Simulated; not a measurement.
# 3-layer 2H-CrSSe (2H stacking) in a perpendicular field, part 2 of 4

What dipole does a perpendicular field induce in the 3-layer 2H-CrSSe (2H stacking)? A positive field points along +c.

Plane-wave DFT, PBEsol-D3(BJ), built-in PAW (the session's first sound run).

So far. Step 2 (Relaxation): The lattice constant a goes from 3.125 to 3.045 Å.

### 3. Single point, field 0, start network

A sawtooth potential applies the field, turning back in the middle of the vacuum. With the dipole correction the typed value is the field outside the slab. The induced dipole is small, so the SCF threshold is tight.

The cell differs from the one that the last finished run ended in (c 62.045 → 32.813 Å).

The input, input.yaml:

```yaml
crystal:
  lattice:
    - [3.044847134, 0.0, 0.0]
    - [-1.522423567, 2.6369149687, 0.0]
    - [0.0, 0.0, 32.8130889193]
  atoms:
    - { symbol: Se, position: [0.3333333333, 0.6666666667, 0.2742807915] }
    - { symbol: Cr, position: [0.0, 0.0, 0.323286873] }
    - { symbol: S, position: [0.3333333333, 0.6666666667, 0.3666158795] }
    - { symbol: Se, position: [0.0, 0.0, 0.4540006374] }
    - { symbol: Cr, position: [0.3333333333, 0.6666666667, 0.5030452468] }
    - { symbol: S, position: [0.0, 0.0, 0.546312892] }
    - { symbol: Se, position: [0.3333333333, 0.6666666667, 0.6332523198] }
    - { symbol: Cr, position: [0.0, 0.0, 0.6822832624] }
    - { symbol: S, position: [0.3333333333, 0.6666666667, 0.7257192085] }
kpoints:
  mp_grid: { grid: [18, 18, 1] }
  band_path:
    path: [[0, 0, 0], [0.5, 0, 0], [0.33333333, 0.33333333, 0], [0, 0, 0]]
    npoints: 16
hamiltonian:
  xc: pbesol
  dispersion: d3bj
scf:
  occupations: { method: fermi_dirac, width: 0.02585 }
  convergence: { dr2_threshold: 1.0e-10 }
efield:
  axis: 3
  dipole_correction: true
  ramp_position: 0.97
  ramp_width: 0.06
  amplitude: 0
output:
  dos: { projected: true, e_range: [-6, 5] }
  bader: true
  write_potential: true
  write_density: true
  volumetric_format: npy
  elf: true
```

Launch:

```console
> dft run input.yaml --threads 4 --pin off --max-ram 12288MiB --backend cpu --events-out ev --progress --plain --runs-dir out
```

Numbers of over 12 decimals in the logs are rounded to 6 here.

The program printed:

```text
[...]
Crystal: 9 atoms, lattice volume = 263.456 Å³
Basis set: ecut = 420 eV, 5101 PW (Γ)
Bands: 65, of which v1, the nominal top of the filled ones, is band 54 counted from 1 (53 counted from 0)
Symmetry: 6 space group operations
[...]
k-points: 37 of 324 (time reversal used)
[...]
SCF iter   1: F=—  HF=-28983.467036 eV  |F-HF|=—  |Δ(HF+E_count)|=         —  Δρ=8.13e-3  dr2=7.08e-1  ethr=1.77e-3  p=-0.077 e·Å  D=-5.31e-2 V/Å  ΔV_dip=1.74 eV  dr2_dipole=1.97e-2  V_vac-E_F(+/−)=5.37/3.62 eV  ⟨swp⟩=8.6  Hψ=10063  notcnv=0  defer=8
efield: sawtooth ramp at fractional position 0.9700 (set: `efield.ramp_position`, or a place that a band, a saddle search or an elastic batch's reference lends), width 0.0600; the density the first Hamiltonian is built on has a dipole p = -0.077 e·Å; the dipole correction subtracts the counter field D = -5.31e-2 V/Å, which shifts the + side's vacuum level by +1.74 eV against the − side's; the planar-averaged density in the ramp window peaks in size at 2.4e-5 e/Å³
[...]
SCF iter   2: F=—  HF=-28984.938809 eV  |F-HF|=—  |Δ(HF+E_count)|=    1.47e0  Δρ=4.09e-2  dr2=2.34e1  ethr=6.56e-4  p=-0.029 e·Å  D=-2.02e-2 V/Å  ΔV_dip=0.66 eV  dr2_dipole=3.42e-1  V_vac-E_F(+/−)=7.16/6.49 eV  ⟨swp⟩=4.0  Hψ=5109  notcnv=0  defer=129  recentre
[...]
SCF iter  19: F=-28983.404914 eV  HF=-28983.404914 eV  |F-HF|=1.09e-10  |Δ(HF+E_count)|=  8.00e-11  Δρ=1.30e-7  dr2=3.75e-11  ethr=1.00e-12  p=-0.075 e·Å  D=-5.18e-2 V/Å  ΔV_dip=1.70 eV  dr2_dipole=6.96e-12  V_vac-E_F(+/−)=5.83/4.13 eV  ⟨swp⟩=9.1  Hψ=8252  notcnv=0
SCF 1 converged in 19 iterations: F = -28983.404914 eV  dr2 = 3.75e-11
[...]
NSCF: frozen V_eff on 49 k-points
efield: sawtooth ramp at fractional position 0.9700 (kept from the solve that this one continues, or follows in the run), width 0.0600; the density the first Hamiltonian is built on has a dipole p = -0.075 e·Å; the dipole correction subtracts the counter field D = -5.18e-2 V/Å, which shifts the + side's vacuum level by +1.70 eV against the − side's; the planar-averaged density in the ramp window peaks in size at 3.6e-6 e/Å³
[...]
SCF converged after 19 iterations
Free energy (F): -28983.404914 eV
[...]
Internal energy: -28983.403028 eV  (E = F + TS)
E sigma→0 (E₀):  -28983.403971 eV
Entropy (-TS):   -0.001886 eV (-0.210 meV/atom)
Fermi energy:    4.504709 eV
Dipole field:    D = -0.051761 V/Å  (p = -0.075362 e·Å, saw-weighted, corrected)
Work function:   Φ+ = 5.8292 eV   Φ− = 4.1308 eV
Levels:          The Fermi level and band energies are counted from a zero that moves with the ramp; work functions are not
[...]
--- Band table (eV; the first three rows and the last of 37) ---
  k-point 0: bands = [... 50 lower, 3.4990, 3.8780, 4.0955, 4.5253, 6.4437, 6.4437, 6.8321, 6.8321, ... 7 higher]
  k-point 1: bands = [... 50 lower, 3.4466, 3.9112, 4.0875, 4.4873, 6.3071, 6.4386, 6.6872, 6.6997, ... 7 higher]
  k-point 2: bands = [... 50 lower, 3.3141, 3.8415, 4.0685, 4.3534, 5.9806, 6.1048, 6.3476, 6.4020, ... 7 higher]
  k-point 36: bands = [... 50 lower, 2.6074, 3.4778, 3.8507, 4.3471, 4.4936, 4.8737, 5.2213, 5.3598, ... 7 higher]
--- Bader charges: 9 sites ---
  site symbol  charge [e]  shift [e]
     0     Se     -0.4193     0.0013
     1     Cr      0.9830     0.0032
     2      S     -0.5886     0.0019
     3     Se     -0.3907     0.0013
     4     Cr      0.9792     0.0031
     5      S     -0.5856     0.0018
     6     Se     -0.3951     0.0013
     7     Cr      0.9839     0.0032
     8      S     -0.5666     0.0019
  estimated error of the sums over rays = 8.5e-4 e
```

Elapsed: 73 s, on 4 threads of Arm Neoverse V1, shared host; peak memory 1.1 GiB; 4.7 min of CPU time.

The column dr2 measures how far the density is from self-consistency, as an energy; F and HF (Harris–Foulkes) agree once it is small.

This step gave:

```yaml
energy_at_zero_smearing: -28983.4040 eV
work_function_upper_face: 5.829 eV
work_function_lower_face: 4.131 eV
dipole_along_the_normal: -0.07536 e·Å
step_between_the_vacuum_levels: 1.698 eV
```

Running mean over a fixed 2.8 Å (it still follows the layers) of the planar mean; the ramp of the sawtooth is left out. Table of electron's electrostatic potential energy less the Fermi level by z:

```
z (Å)  electron's electrostatic potential energy less the Fermi level (eV)
  3.5                                                                 4.13
  4.0                                                                 4.13
  4.5                                                                 4.13
  5.0                                                                 4.13
  5.5                                                                 4.12
  6.0                                                                 4.07
  6.5                                                                 3.85
  7.0                                                                 2.90
  7.5                                                                0.988
  8.0                                                                -1.10
  8.5                                                                -3.12
  9.0                                                                -5.47
  9.5                                                                -7.97
 10.0                                                                -8.92
 10.5                                                                -9.27
 11.0                                                                -9.61
 11.5                                                                -8.88
 12.0                                                                -6.37
 12.5                                                                -3.84
 13.0                                                                -2.68
 13.5                                                                -2.09
 14.0                                                                -2.00
 14.5                                                                -3.27
 15.0                                                                -5.64
 15.5                                                                -7.93
 16.0                                                                -8.59
 16.5                                                                -8.98
 17.0                                                                -9.23
 17.5                                                                -8.10
 18.0                                                                -5.41
 18.5                                                                -3.10
 19.0                                                                -2.19
 19.5                                                                -1.63
 20.0                                                                -1.78
 20.5                                                                -3.29
 21.0                                                                -5.80
 21.5                                                                -7.73
 22.0                                                                -8.15
 22.5                                                                -8.56
 23.0                                                                -8.63
 23.5                                                                -6.97
 24.0                                                                -4.06
 24.5                                                                -1.45
 25.0                                                                 1.04
 25.5                                                                 3.65
 26.0                                                                 5.30
 26.5                                                                 5.72
 27.0                                                                 5.81
 27.5                                                                 5.82
 28.0                                                                 5.83
 28.5                                                                 5.83
 29.0                                                                 5.83
 29.5                                                                 5.83
```

The density of states has structure finer than the step of the table below, so its rows give means over 0.2 eV, whole bins alone (the curve runs from -6 to 1.99 eV). Peaks (eV: height): -3.90: 11.9, -2.83: 11.8, -2.47: 12.4, -1.37: 12.7, 0.51: 12.6, 0.89: 15.1, 1.39: 15.4.

Table of density of states by energy, zero at the Fermi level; means over each step:

energy (eV), density of states (states/eV a cell) and a bar:
```
     -5.8        5.6 ##############
     -5.6        3.9 #########
     -5.4        5.1 #############
     -5.2        5.4 ##############
     -5.0        7.1 ##################
     -4.8        4.1 ##########
     -4.6        6.1 ################
     -4.4        4.7 ###########
     -4.2        5.6 ##############
     -4.0        8.3 ######################
     -3.8        6.1 ################
     -3.6        6.3 ################
     -3.4        6.5 #################
     -3.2        6.3 ################
     -3.0        6.5 #################
     -2.8        9.1 ########################
     -2.6        8.0 #####################
     -2.4        8.5 ######################
     -2.2        7.8 #####################
     -2.0        9.0 ########################
     -1.8        8.6 #######################
     -1.6        7.0 ##################
     -1.4        8.5 #######################
     -1.2        6.2 ################
     -1.0        6.1 ################
     -0.8        3.8 #########
     -0.6        5.6 ##############
     -0.4        3.7 #########
     -0.2        1.3 ##
      0.0        0.7 
      0.2        4.8 ############
      0.4        5.5 ##############
      0.6        7.7 ####################
      0.8        8.6 #######################
      1.0        8.4 ######################
      1.2        8.0 #####################
      1.4       11.1 ##############################
      1.6        6.2 ################
      1.8        7.7 ####################
```

Projected DOS per atom over height of the atomic layer and energy from the Fermi level. Layers: Se Cr S Se Cr S Se Cr S from below.

Ten even steps from '0' (0.00 states/eV) to '9' (4.14 states/eV), each cell a mean:
```
011131131
132131170
021140150
151180000
191020000
010000000
000000051
000020131
020151120
051020222
020231222
231222121
222232121
232111121
011122111
121111112
111112213
111112101
111101000
212101112
101001112
101112200
```
Columns: height of the atomic layer (Å) from 9 to 23.8 (not evenly spaced); rows upwards: energy from the Fermi level (eV) from -5.96 to 1.96.

Electronic bands along the path, in eV, zero at the Fermi level:

| point | band 51 | band 52 | band 53 | band 54 | band 55 | band 56 | band 57 | band 58 |
| --- | --- | --- | --- | --- | --- | --- | --- | --- |
| Γ | -1.01 | -0.63 | -0.41 | 0.02 | 1.94 | 1.94 | 2.33 | 2.33 |
| halfway | -1.44 | -1.28 | -1.09 | -0.68 | 0.43 | 0.89 | 1.06 | 1.28 |
| M | -1.43 | -1.26 | -0.90 | -0.74 | 0.25 | 0.51 | 0.63 | 0.92 |
| halfway | -1.86 | -1.23 | -0.85 | -0.34 | 0.21 | 0.58 | 0.77 | 1.03 |
| K | -1.90 | -1.03 | -0.65 | -0.16 | -0.01 | 0.37 | 0.72 | 0.86 |
| halfway | -1.46 | -1.28 | -1.06 | -0.57 | 0.23 | 0.59 | 0.69 | 0.97 |
| Γ | -1.01 | -0.63 | -0.41 | 0.02 | 1.94 | 1.94 | 2.33 | 2.33 |

Valence density in the ca plane at fractional y = 0.667, with atoms of Se and S and Cr within 0.2 Å of it. It is the smooth field of the valence electrons, not physical close to the nuclei.

Ten steps, logarithmic in the rise over the least value, from '0' (0 e/Å³) to '9' (26 e/Å³), each cell a mean:
```
00000000000000011112221111000112221111222210
00000000000000011112221111000112221111222210
00000000000001122221112222100012222222222110
00000000000001355421122333210001112455211100
00000000000012599631123323310000113788421000
00000000000012599731123323310000113798521000
00000000000001356421123333210001112565311100
00000000000001122221122222100012222222222110
```
Columns run along c (16.0 Å, from fractional 0.10 to 0.59 of the cell), rows up along a (3.0 Å). Atoms in or near the plane, at fractional coordinates: Se at (0.27, 0.33), S at (0.37, 0.33), Cr at (0.50, 0.33).

Electrostatic potential energy in the ca plane at fractional y = 0.667, with atoms of Se and S and Cr within 0.2 Å of it. With pseudopotentials it is smooth inside the atoms' cores, unlike the true potential.

Ten even steps from '0' (-35 eV) to '9' (9 eV), each cell a mean:
```
99999999999999988886568899999975568888876789
99999999999999988886568899999975568888876789
99999999999999866787778778999987778767887899
99999999999998544468886213799998886201588999
99999999999996466558873010489999984000279999
99999999999996467548873020489999983000279999
99999999999997444468885102699998886201488999
99999999999999765687777767899987777656788899
```
Columns run along c (16.0 Å, from fractional 0.10 to 0.59 of the cell; values clipped at the 3rd and 97th percentile), rows up along a (3.0 Å). Atoms in or near the plane, at fractional coordinates: Se at (0.27, 0.33), S at (0.37, 0.33), Cr at (0.50, 0.33).

ELF in the ca plane at fractional y = 0.667, with atoms of Se and S and Cr within 0.2 Å of it. It is the smooth field of the valence electrons, not physical close to the nuclei.

Ten even steps from '0' (0.00) to '9' (0.93), each cell a mean:
```
00000000000011234321112332101577776323678873
00000000000001233311111232101577776323678874
00000000000246777641125777521366764211467752
00000000013689877773248879961124442364234310
00000000025799842574257417982001223798412100
00000000025799842574257306983001223899412100
00000000013689976773248878961023432475234310
00000000001257777752125888621256664111367641
```
Columns run along c (16.0 Å, from fractional 0.10 to 0.59 of the cell), rows up along a (3.0 Å). Atoms in or near the plane, at fractional coordinates: Se at (0.27, 0.33), S at (0.37, 0.33), Cr at (0.50, 0.33).

The work function of the upper face is 5.83 eV.

### 4. Atoms held, field 0.1 V/Å

Edit input.yaml of step 3 so:

```diff
@@ -29,8 +29,6 @@
   dipole_correction: true
-  ramp_position: 0.97
-  ramp_width: 0.06
-  amplitude: 0
+  ramp_position: 0.9619
+  ramp_width: 0.0716
+  amplitude: 0.1
 output:
-  dos: { projected: true, e_range: [-6, 5] }
-  bader: true
   write_potential: true
@@ -38,2 +36 @@
   volumetric_format: npy
-  elf: true
```

The program printed:

```text
[...]
Crystal: 9 atoms, lattice volume = 263.456 Å³
Basis set: ecut = 420 eV, 5101 PW (Γ)
Bands: 65, of which v1, the nominal top of the filled ones, is band 54 counted from 1 (53 counted from 0)
Symmetry: 6 space group operations
[...]
k-points: 37 of 324 (time reversal used)
[...]
k-point 0: bands = [... 50 lower, 3.5164, 3.8834, 4.1038, 4.5363, 6.4374, 6.4374, 6.8318, 6.8318, ... 7 higher]
  k-point 1: bands = [... 50 lower, 3.4639, 3.9139, 4.0995, 4.4985, 6.3007, 6.4325, 6.6756, 6.6981, ... 7 higher]
  k-point 2: bands = [... 50 lower, 3.3312, 3.8388, 4.0844, 4.3665, 5.9701, 6.0958, 6.3411, 6.4013, ... 7 higher]
  k-point 36: bands = [... 50 lower, 2.6287, 3.4700, 3.8498, 4.3647, 4.4882, 4.8725, 5.2148, 5.3767, ... 7 higher]
[key lines of the parts left out:]
SCF converged after 26 iterations
Free energy (F): -28983.401110 eV
Fermi energy:    4.506836 eV
Dipole field:    D = -0.000488 V/Å  (p = -0.000711 e·Å, saw-weighted, corrected)
```

The job ended after 60 s (4 threads; peak memory 1.1 GiB).

The dipole is -7.1e-4 e·Å, 0.0747 e·Å from its value without field.

### 5. Single point, field -0.1 V/Å

Edit input.yaml of step 4 so:

```diff
@@ -31,3 +31,3 @@
   ramp_width: 0.0716
-  amplitude: 0.1
+  amplitude: -0.1
 output:
```

The program printed:

```text
[...]
Crystal: 9 atoms, lattice volume = 263.456 Å³
Basis set: ecut = 420 eV, 5101 PW (Γ)
Bands: 65, of which v1, the nominal top of the filled ones, is band 54 counted from 1 (53 counted from 0)
Symmetry: 6 space group operations
[...]
k-points: 37 of 324 (time reversal used)
[...]
k-point 0: bands = [... 50 lower, 3.4870, 3.8789, 4.0952, 4.5210, 6.4588, 6.4588, 6.8401, 6.8401, ... 7 higher]
  k-point 1: bands = [... 50 lower, 3.4347, 3.9150, 4.0834, 4.4829, 6.3223, 6.4536, 6.7024, 6.7140, ... 7 higher]
  k-point 2: bands = [... 50 lower, 3.3024, 3.8525, 4.0584, 4.3471, 5.9997, 6.1228, 6.3629, 6.4104, ... 7 higher]
  k-point 36: bands = [... 50 lower, 2.5917, 3.4945, 3.8594, 4.3350, 4.5081, 4.8827, 5.2364, 5.3484, ... 7 higher]
[key lines of the parts left out:]
SCF converged after 26 iterations
Free energy (F): -28983.416175 eV
Fermi energy:    4.510270 eV
Dipole field:    D = -0.102910 V/Å  (p = -0.149832 e·Å, saw-weighted, corrected)
```

Run time: 61 s. Hardware: 4 threads; peak memory 1.1 GiB; 4 min of CPU time.

The dipole is -0.150 e·Å, -0.0745 e·Å from its value without field.

### 6. Single point, field 0.5 V/Å

Edit input.yaml of step 5 so:

```diff
@@ -29,5 +29,5 @@
   dipole_correction: true
-  ramp_position: 0.9619
-  ramp_width: 0.0716
-  amplitude: -0.1
+  ramp_position: 0.9121
+  ramp_width: 0.1712
+  amplitude: 0.5
 output:
```

The program printed:

```text
[...]
Crystal: 9 atoms, lattice volume = 263.456 Å³
Basis set: ecut = 420 eV, 5101 PW (Γ)
Bands: 65, of which v1, the nominal top of the filled ones, is band 54 counted from 1 (53 counted from 0)
Symmetry: 6 space group operations
[...]
k-points: 37 of 324 (time reversal used)
[...]
k-point 0: bands = [... 50 lower, 3.5530, 3.8794, 4.1207, 4.5575, 6.4005, 6.4005, 6.8144, 6.8144, ... 7 higher]
  k-point 1: bands = [... 50 lower, 3.5004, 3.9013, 4.1276, 4.5205, 6.2632, 6.3963, 6.6032, 6.6800, ... 7 higher]
  k-point 2: bands = [... 50 lower, 3.3671, 3.8132, 4.1189, 4.3964, 5.9119, 6.0494, 6.3031, 6.3826, ... 7 higher]
  k-point 36: bands = [... 50 lower, 2.6826, 3.4275, 3.8304, 4.4026, 4.4547, 4.8526, 5.1752, 5.4107, ... 7 higher]
[key lines of the parts left out:]
SCF converged after 28 iterations
Free energy (F): -28983.460735 eV
Fermi energy:    4.496077 eV
Dipole field:    D = 0.205474 V/Å  (p = 0.299160 e·Å, saw-weighted, corrected)
```

Elapsed: 63 s, on 4 threads; peak memory 1.1 GiB.

The dipole is 0.299 e·Å, 0.375 e·Å from its value without field.

### 7. Atoms held, field -0.3 V/Å

Edit input.yaml of step 6 so:

```diff
@@ -29,6 +29,8 @@
   dipole_correction: true
-  ramp_position: 0.9121
-  ramp_width: 0.1712
-  amplitude: 0.5
+  ramp_position: 0.9597
+  ramp_width: 0.076
+  amplitude: -0.3
 output:
+  dos: { projected: true, e_range: [-6, 5] }
+  bader: true
   write_potential: true
@@ -36 +38,2 @@
   volumetric_format: npy
+  elf: true
```

The program printed:

```text
[...]
Crystal: 9 atoms, lattice volume = 263.456 Å³
Basis set: ecut = 420 eV, 5101 PW (Γ)
Bands: 65, of which v1, the nominal top of the filled ones, is band 54 counted from 1 (53 counted from 0)
Symmetry: 6 space group operations
[...]
k-points: 37 of 324 (time reversal used)
[...]
--- Bader charges: 9 sites ---
  site symbol  charge [e]  shift [e]
     0     Se     -0.4062     0.0013
     1     Cr      0.9830     0.0032
     2      S     -0.5895     0.0019
     3     Se     -0.3898     0.0013
     4     Cr      0.9791     0.0031
     5      S     -0.5878     0.0018
     6     Se     -0.3926     0.0013
     7     Cr      0.9830     0.0032
     8      S     -0.5792     0.0019
  estimated error of the sums over rays = 8.4e-4 e
[key lines of the parts left out:]
SCF converged after 27 iterations
Free energy (F): -28983.460981 eV
Fermi energy:    4.514226 eV
Dipole field:    D = -0.204701 V/Å  (p = -0.298035 e·Å, saw-weighted, corrected)
```

The job ended after 84 s (4 threads; peak memory 1.1 GiB).

The dipole is -0.298 e·Å, -0.223 e·Å from its value without field, and the gap 0.035 eV.

[end of part 2 of 4]

[Logs are printed without paths, hosts, clocks, repeated set-up lines and the standing remarks that a program may print on its own settings, such as how far it seeks lower states.]

[Hosts, paths, dates, database ids (printed as entryN), source tags and the programs' standing remarks are cut or masked in the printed files.]

[Maps of the electrostatic potential energy from the program leave out the sawtooth potential of an applied field or a dipole correction, so their vacuum need not be flat; planar profiles and work functions include it.]

[The density of states shown here was stored with 400 of the rows of the run's finer table, so its peaks can read low, often by over a quarter, or be missed, and its means over a window can be off by a tenth or more.]
